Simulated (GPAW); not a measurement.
# Cl/Au(100) in an electric field

How does Cl/Au(100) screen a perpendicular field?

Calculated with GPAW 26.7.0; GPAW, PAW setups; slab in vacuum.

Report form: the programs' logs are mostly left out.

## (1) Starting point

The cell holds 5 atoms: 4 Au and 1 Cl. Cell: a = 2.885 Å, b = 2.885 Å, c = 25.563 Å, α = 90.0°, β = 90.0°, γ = 90.0°. Vacuum lies along c.

As a file:

```
Au Cl
1.0
     2.88500    0.00000    0.00000
     0.00000    2.88500    0.00000
     0.00000    0.00000   25.56340
Au Cl
4 1
Direct
  0.50000 0.50000 0.35207
  0.00000 0.00000 0.43187
  0.50000 0.50000 0.51167
  0.00000 0.00000 0.59147
  0.50000 0.50000 0.64793
```

## (2) Relaxing the atoms

Forces are removed first; all later runs use this geometry. The lowest 2 atoms are held at bulk positions and keep their forces.

File run.py:

```python
import json
import numpy as np
from ase import Atoms
from ase.constraints import FixAtoms
from ase.optimize import BFGS
from gpaw import GPAW, PW

slab = Atoms(
    ['Au', 'Au', 'Au', 'Au', 'Cl'],
    positions=[
        [1.44250, 1.44250, 9.00000],
        [0.00000, 0.00000, 11.04000],
        [1.44250, 1.44250, 13.08000],
        [0.00000, 0.00000, 15.12000],
        [1.44250, 1.44250, 16.56340]],
    cell=[[2.885, 0.0, 0.0], [0.0, 2.885, 0.0], [0.0, 0.0, 25.5634]],
    pbc=[True, True, False])

slab.calc = GPAW(mode=PW(400), xc='PBE', kpts={'size': (11, 11, 1), 'gamma': True},
                 occupations={'name': 'fermi-dirac', 'width': 0.1}, nbands='140%',
                 convergence={'density': 0.0001}, maxiter=200,
                 poissonsolver={'dipolelayer': 'xy'},
                 symmetry={'tolerance': 1e-3, 'extra_ids': [1, 1, 0, 0, 0]}, txt='slab.txt')
result = {}
slab.set_constraint(FixAtoms([0, 1]))
path = []
opt = BFGS(slab, maxstep=0.2)
opt.attach(lambda: path.append((slab.get_potential_energy(), slab.positions.tolist(), slab.get_forces().tolist())))
result['relaxed'] = bool(opt.run(fmax=0.05, steps=30))
result['path'] = path
energy = slab.get_potential_energy()
fermi = slab.calc.get_fermi_level()
v = slab.calc.get_electrostatic_potential().mean((0, 1)) - fermi
n = slab.calc.get_pseudo_density().mean((0, 1))
L = slab.cell[2, 2]
z = np.arange(len(v)) * L / len(v)
low, high = slab.positions[:, 2].min(), slab.positions[:, 2].max()
below, above = np.interp([low - 6.8, high + 6.8], z, v)
slopes = [np.interp(x, z, np.gradient(v, z)) for x in (low - 6.8, high + 6.8)]
eps = np.array([[slab.calc.get_eigenvalues(k, s) for k in range(len(slab.calc.get_ibz_k_points()))]
                for s in range(slab.calc.get_number_of_spins())]) - fermi
top, bottom = eps[eps < 0].max(), eps[eps > 0].min()
dipole = slab.get_dipole_moment()[2]
print(f'energy {energy:.4f} eV, Fermi level {fermi:.4f} eV, dipole {dipole:.5f} e A')
print(f'potential 6.8 A off the faces, from the Fermi level: lower {below:.4f} eV, upper {above:.4f} eV')
print(f'slope of the potential there: lower {slopes[0]:.5f}, upper {slopes[1]:.5f} eV/A')
print(f'nearest levels on the mesh: {top:.4f} and {bottom:.4f} eV')
print('magnetic moment', round(slab.get_magnetic_moment(), 3))
result.update(energy=energy, fermi=fermi, dipole=dipole, below=below, above=above, slopes=slopes, edges=[top, bottom],
              z=z.tolist(), v=v.tolist(), n=n.tolist(), positions=slab.positions.tolist(),
              forces=slab.get_forces(apply_constraint=False).tolist(), moments=slab.get_magnetic_moments().tolist())
json.dump(result, open('result.json', 'w'))
```

The run is started by

```
> OMP_NUM_THREADS=1 OPENBLAS_NUM_THREADS=1 python run.py
```

The job ended after 11 min (1 thread of Intel Xeon Platinum 8488C (Sapphire Rapids), shared host; peak memory 0.23 GiB).

The steps of the relaxation:

| step | energy less that of the first step (eV) | largest force (eV/Å) |
| --- | --- | --- |
| 1 | 0.0000 | 3.7392 |
| 2 | -0.2800 | 2.8658 |
| 3 | -0.6535 | 1.0905 |
| 4 | -0.7063 | 0.7194 |
| 5 | -0.7537 | 0.8546 |
| 6 | -0.7788 | 0.7626 |
| 7 | -0.7999 | 0.5760 |
| 8 | -0.8250 | 0.8437 |
| 9 | -0.8640 | 1.0321 |
| 10 | -0.9030 | 0.9648 |
| 11 | -0.9325 | 0.7341 |
| 12 | -0.9564 | 0.4381 |
| 13 | -0.9726 | 0.2290 |
| 14 | -0.9766 | 0.0622 |
| 15 | -0.9771 | 0.0369 |

The atoms that moved most (Å):

| atom | dx | dy | dz | length |
| --- | --- | --- | --- | --- |
| Cl5 | 0.000 | 0.000 | 0.889 | 0.889 |
| Au4 | 0.000 | 0.000 | 0.233 | 0.233 |
| Au3 | 0.000 | 0.000 | 0.131 | 0.131 |

The relaxed structure:

```
Au Cl
1.0
     2.88500    0.00000    0.00000
     0.00000    2.88500    0.00000
     0.00000    0.00000   25.56340
Au Cl
4 1
Cartesian
  1.4425 1.4425 9.0000
  0.0000 0.0000 11.0400
  1.4425 1.4425 13.2114
  0.0000 0.0000 15.3527
  1.4425 1.4425 17.4526
```

Numbers from this step:

```
dipole along the normal                    : -0.07011 e·Å
levels nearest the Fermi level on the mesh : -0.02205, 0.01532 eV from the Fermi level
upper work function                        : 6.560 eV
lower work function                        : 5.057 eV
```

Table of electrostatic potential energy of an electron (without an applied field's), less the Fermi level, planar mean by z:

| z (Å) | electrostatic potential energy of an electron (without an applied field's), less the Fermi level, planar mean (eV) |
| --- | --- |
| 0.0 | 5.81 |
| 0.5 | 5.06 |
| 1.0 | 5.06 |
| 1.5 | 5.06 |
| 2.0 | 5.06 |
| 2.5 | 5.06 |
| 3.0 | 5.06 |
| 3.5 | 5.06 |
| 4.0 | 5.06 |
| 4.5 | 5.06 |
| 5.0 | 5.06 |
| 5.5 | 5.05 |
| 6.0 | 5.04 |
| 6.5 | 5.01 |
| 7.0 | 4.85 |
| 7.5 | 4.22 |
| 8.0 | 1.51 |
| 8.5 | -8.56 |
| 9.0 | -19.3 |
| 9.5 | -9.08 |
| 10.0 | -1.39 |
| 10.5 | -8.29 |
| 11.0 | -19.6 |
| 11.5 | -10.3 |
| 12.0 | -0.771 |
| 12.5 | -3.96 |
| 13.0 | -17.1 |
| 13.5 | -15.2 |
| 14.0 | -2.58 |
| 14.5 | -1.57 |
| 15.0 | -13.2 |
| 15.5 | -18.1 |
| 16.0 | -4.90 |
| 16.5 | 1.30 |
| 17.0 | -5.28 |
| 17.5 | -18.1 |
| 18.0 | -1.62 |
| 18.5 | 5.01 |
| 19.0 | 6.28 |
| 19.5 | 6.51 |
| 20.0 | 6.55 |
| 20.5 | 6.56 |
| 21.0 | 6.56 |
| 21.5 | 6.56 |
| 22.0 | 6.56 |
| 22.5 | 6.56 |
| 23.0 | 6.56 |
| 23.5 | 6.56 |
| 24.0 | 6.56 |
| 24.5 | 6.56 |
| 25.0 | 6.56 |

The pseudo valence density, planar mean oscillates, so the rows of the table below give means over windows of 2.13 Å about each position, cut where the curve ends. Its maxima inside the range that stand out by 2 % of the span (Å: e/Å³): 8.9: 1.10, 11.1: 1.11, 13.2: 1.12, 15.3: 1.11, 17.3: 0.553, 17.7: 0.546. Its minima: 10.0: 0.335, 12.1: 0.279, 14.3: 0.292, 16.4: 0.246, 17.5: 0.508.

The pseudo valence density, planar mean by z; means over each step:

z (Å), pseudo valence density, planar mean (e/Å³) and a bar:
```
     3.19       0.00 
     5.32       0.00 
     7.46       0.11 #####
     9.58       0.64 ##############################
    11.71       0.61 ############################
    13.84       0.62 #############################
    15.97       0.59 ############################
    18.11       0.30 ##############
    20.23       0.00 
    22.36       0.00
```

The relaxation lowered the energy of the cell by 0.977 eV (energies extrapolated to zero smearing; the optimiser's log prints free energies). The largest force left on a free atom is 0.037 eV/Å.

## (3) Plane waves, PBE

The work function is the vacuum plateau of the electrostatic potential less the Fermi level; a dipole layer lets the two faces have plateaus of their own.

Edit run.py of step 2 so:

```diff
@@ -3,4 +3,2 @@
 from ase import Atoms
-from ase.constraints import FixAtoms
-from ase.optimize import BFGS
 from gpaw import GPAW, PW
@@ -12,5 +10,5 @@
         [0.00000, 0.00000, 11.04000],
-        [1.44250, 1.44250, 13.08000],
-        [0.00000, 0.00000, 15.12000],
-        [1.44250, 1.44250, 16.56340]],
+        [1.44250, 1.44250, 13.21145],
+        [0.00000, 0.00000, 15.35266],
+        [1.44250, 1.44250, 17.45264]],
     cell=[[2.885, 0.0, 0.0], [0.0, 2.885, 0.0], [0.0, 0.0, 25.5634]],
@@ -20,12 +18,6 @@
                  occupations={'name': 'fermi-dirac', 'width': 0.1}, nbands='140%',
-                 convergence={'density': 0.0001}, maxiter=200,
+                 convergence={'density': 1e-05}, maxiter=200,
                  poissonsolver={'dipolelayer': 'xy'},
-                 symmetry={'tolerance': 1e-3, 'extra_ids': [1, 1, 0, 0, 0]}, txt='slab.txt')
+                 symmetry={'tolerance': 1e-3}, txt='slab.txt')
 result = {}
-slab.set_constraint(FixAtoms([0, 1]))
-path = []
-opt = BFGS(slab, maxstep=0.2)
-opt.attach(lambda: path.append((slab.get_potential_energy(), slab.positions.tolist(), slab.get_forces().tolist())))
-result['relaxed'] = bool(opt.run(fmax=0.05, steps=30))
-result['path'] = path
 energy = slab.get_potential_energy()
```

Run time: 55 s. Hardware: 1 thread; peak memory 0.23 GiB.

This step gave:

```
dipole along the normal                    : -0.06946 e·Å
levels nearest the Fermi level on the mesh : -0.02157, 0.01581 eV from the Fermi level
upper work function                        : 6.561 eV
lower work function                        : 5.056 eV
```

The electrostatic potential energy of an electron (without an applied field's), less the Fermi level, planar mean oscillates, so the rows of the table below give means over windows of 2.13 Å about each position, cut where the curve ends. Its maxima inside the range that stand out by 2 % of the span (Å: eV): 10.0: -1.36, 12.1: -0.311, 14.3: -0.337, 16.5: 1.32. Its minima: 9.1: -19.3, 11.1: -19.7, 13.2: -19.7, 15.3: -19.5, 17.5: -18.6.

Table of electrostatic potential energy of an electron (without an applied field's), less the Fermi level, planar mean by z; means over each step:

| z (Å) | electrostatic potential energy of an electron (without an applied field's), less the Fermi level, planar mean (eV) |
| --- | --- |
| 1.06 | 5.12 |
| 3.19 | 5.06 |
| 5.32 | 5.05 |
| 7.46 | 2.54 |
| 9.58 | -9.65 |
| 11.71 | -8.94 |
| 13.84 | -9.00 |
| 15.97 | -7.89 |
| 18.11 | -2.99 |
| 20.23 | 6.54 |
| 22.36 | 6.56 |
| 24.50 | 6.52 |

The pseudo valence density, planar mean oscillates, so the rows of the table below give means over windows of 2.13 Å about each position, cut where the curve ends. Its maxima inside the range that stand out by 2 % of the span (Å: e/Å³): 8.9: 1.10, 11.1: 1.11, 13.2: 1.12, 15.3: 1.11, 17.3: 0.553, 17.7: 0.546. Its minima: 10.0: 0.335, 12.1: 0.279, 14.3: 0.292, 16.4: 0.246, 17.5: 0.508.

The pseudo valence density, planar mean by z; means over each step:

z (Å), pseudo valence density, planar mean (e/Å³) and a bar:
```
     3.19       0.00 
     5.32       0.00 
     7.46       0.11 #####
     9.58       0.64 ##############################
    11.71       0.61 ############################
    13.84       0.62 #############################
    15.97       0.59 ############################
    18.11       0.30 ##############
    20.23       0.00 
    22.36       0.00
```

Force by atom:

| atom | x (eV/Å) | y (eV/Å) | z (eV/Å) | size |
| --- | --- | --- | --- | --- |
| Au1 | 0.000 | 0.000 | -0.408 | 0.408 |
| Au2 | 0.000 | 0.000 | 0.430 | 0.430 |
| Au3 | 0.000 | 0.000 | -0.036 | 0.036 |
| Au4 | 0.000 | 0.000 | -0.016 | 0.016 |
| Cl5 | 0.000 | 0.000 | 0.029 | 0.029 |

The potential is flat to 3.4e-5 eV/Å where it is read, so the vacuum is wide enough.

## (4) Field on

A uniform field along the normal polarises the slab; the atoms stay fixed, so this is the electronic response alone.

Edit run.py of step 3 so:

```diff
@@ -4,2 +4,3 @@
 from gpaw import GPAW, PW
+from gpaw.external import ConstantElectricField
 
@@ -20,2 +21,3 @@
                  poissonsolver={'dipolelayer': 'xy'},
+                 external=ConstantElectricField(-0.2, [0, 0, 1]),
                  symmetry={'tolerance': 1e-3}, txt='slab.txt')
```

Elapsed: 2.3 min, on 1 thread; peak memory 0.39 GiB.

This step gave:

| Quantity | Value |
| --- | --- |
| dipole along the normal | -0.1685 e·Å |
| levels nearest the Fermi level on the mesh | -0.02699, 0.01041 eV from the Fermi level |
| potential below the slab, the applied field's own ramp left out | 4.017 eV from the Fermi level |
| potential above the slab, the applied field's own ramp left out | 7.680 eV from the Fermi level |

The electrostatic potential energy of an electron (without an applied field's), less the Fermi level, planar mean oscillates, so the rows of the table below give means over windows of 2.18 Å about each position, cut where the curve ends. Its maxima inside the range that stand out by 2 % of the span (Å: eV): 10.0: -1.90, 12.1: -0.438, 14.3: -0.0385, 16.5: 2.06, 22.7: 7.68. Its minima: 9.1: -20.0, 11.1: -20.0, 13.2: -19.6, 15.3: -19.0, 17.5: -17.7.

Electrostatic potential energy of an electron (without an applied field's), less the Fermi level, planar mean against z; means over each step:

z (Å), electrostatic potential energy of an electron (without an applied field's), less the Fermi level, planar mean (eV) and a bar from the least value:
```
     1.09        4.2 ########################
     3.27        4.0 ########################
     5.45        4.0 ########################
     7.63        0.0 ##################
     9.81      -10.7 
    11.99       -9.2 ###
    14.17       -8.9 ###
    16.35       -7.0 ######
    18.53        2.0 #####################
    20.71        7.7 ##############################
    22.89        7.7 ##############################
    25.07        7.6 ##############################
```

Force by atom:

| atom | x (eV/Å) | y (eV/Å) | z (eV/Å) | size |
| --- | --- | --- | --- | --- |
| Au1 | 0.000 | 0.000 | -0.404 | 0.404 |
| Au2 | 0.000 | 0.000 | 0.426 | 0.426 |
| Au3 | 0.000 | 0.000 | -0.035 | 0.035 |
| Au4 | 0.000 | 0.000 | -0.023 | 0.023 |
| Cl5 | 0.000 | 0.000 | 0.038 | 0.038 |

The dipole is now -0.168 e Å, against -0.069 in the run without a field.

## (5) In a field

Edit run.py of step 4 so:

```diff
@@ -21,3 +21,3 @@
                  poissonsolver={'dipolelayer': 'xy'},
-                 external=ConstantElectricField(-0.2, [0, 0, 1]),
+                 external=ConstantElectricField(-0.1, [0, 0, 1]),
                  symmetry={'tolerance': 1e-3}, txt='slab.txt')
```

The job ended after 2.3 min (1 thread; peak memory 0.39 GiB).

This step gave:

* dipole along the normal: -0.1189 e·Å
* levels nearest the Fermi level on the mesh: -0.02426, 0.01313 eV from the Fermi level
* potential below the slab, the applied field's own ramp left out: 4.535 eV from the Fermi level
* potential above the slab, the applied field's own ramp left out: 7.120 eV from the Fermi level

The electrostatic potential energy of an electron (without an applied field's), less the Fermi level, planar mean oscillates, so the rows of the table below give means over windows of 2.18 Å about each position, cut where the curve ends. Its maxima inside the range that stand out by 2 % of the span (Å: eV): 10.0: -1.63, 12.1: -0.375, 14.3: -0.188, 16.5: 1.69, 22.9: 7.12. Its minima: 9.1: -19.7, 11.1: -19.9, 13.2: -19.6, 15.3: -19.2, 17.5: -18.2.

Table of electrostatic potential energy of an electron (without an applied field's), less the Fermi level, planar mean by z; means over each step:

z (Å), electrostatic potential energy of an electron (without an applied field's), less the Fermi level, planar mean (eV) and a bar from the least value:
```
     1.09        4.6 ##########################
     3.27        4.5 ##########################
     5.45        4.5 ##########################
     7.63        0.5 ###################
     9.81      -10.4 
    11.99       -9.1 ##
    14.17       -9.0 ##
    16.35       -7.4 #####
    18.53        1.4 ####################
    20.71        7.1 ##############################
    22.89        7.1 ##############################
    25.07        7.0 ##############################
```

Force by atom:

| atom | x (eV/Å) | y (eV/Å) | z (eV/Å) | size |
| --- | --- | --- | --- | --- |
| Au1 | 0.000 | 0.000 | -0.405 | 0.405 |
| Au2 | 0.000 | 0.000 | 0.428 | 0.428 |
| Au3 | 0.000 | 0.000 | -0.036 | 0.036 |
| Au4 | 0.000 | 0.000 | -0.019 | 0.019 |
| Cl5 | 0.000 | 0.000 | 0.033 | 0.033 |

The dipole is now -0.119 e Å, against -0.069 in the run without a field.

## (6) Field on

Edit run.py of step 5 so:

```diff
@@ -21,3 +21,3 @@
                  poissonsolver={'dipolelayer': 'xy'},
-                 external=ConstantElectricField(-0.1, [0, 0, 1]),
+                 external=ConstantElectricField(-0.05, [0, 0, 1]),
                  symmetry={'tolerance': 1e-3}, txt='slab.txt')
```

Run time: 2.3 min. Hardware: 1 thread; peak memory 0.39 GiB.

## (7) In a field

Edit run.py of step 6 so:

```diff
@@ -21,3 +21,3 @@
                  poissonsolver={'dipolelayer': 'xy'},
-                 external=ConstantElectricField(-0.05, [0, 0, 1]),
+                 external=ConstantElectricField(0.05, [0, 0, 1]),
                  symmetry={'tolerance': 1e-3}, txt='slab.txt')
```

Wall time 2.7 min (1 thread); peak memory 0.39 GiB.

The electrostatic potential energy of an electron (without an applied field's), less the Fermi level, planar mean oscillates, so the rows of the table below give means over windows of 2.13 Å about each position, cut where the curve ends. Its maxima inside the range that stand out by 2 % of the span (Å: eV): 10.0: -1.22, 12.1: -0.280, 14.3: -0.411, 16.5: 1.14. Its minima: 9.1: -19.1, 11.1: -19.6, 13.2: -19.7, 15.3: -19.6, 17.5: -18.9.

Electrostatic potential energy of an electron (without an applied field's), less the Fermi level, planar mean against z; means over each step:

| z (Å) | electrostatic potential energy of an electron (without an applied field's), less the Fermi level, planar mean (eV) |
| --- | --- |
| 1.06 | 5.36 |
| 3.19 | 5.32 |
| 5.32 | 5.31 |
| 7.46 | 2.78 |
| 9.58 | -9.49 |
| 11.71 | -8.89 |
| 13.84 | -9.05 |
| 15.97 | -8.05 |
| 18.11 | -3.24 |
| 20.23 | 6.26 |
| 22.36 | 6.28 |
| 24.50 | 6.26 |

(Continued in part 2 of 2.)

[Logs are printed without paths, hosts, clocks, repeated set-up lines and the standing remarks that a program may print on its own settings, such as how far it seeks lower states.]

[Hosts, paths, dates, database ids (printed as entryN), source tags and the programs' standing remarks are cut or masked in the printed files.]
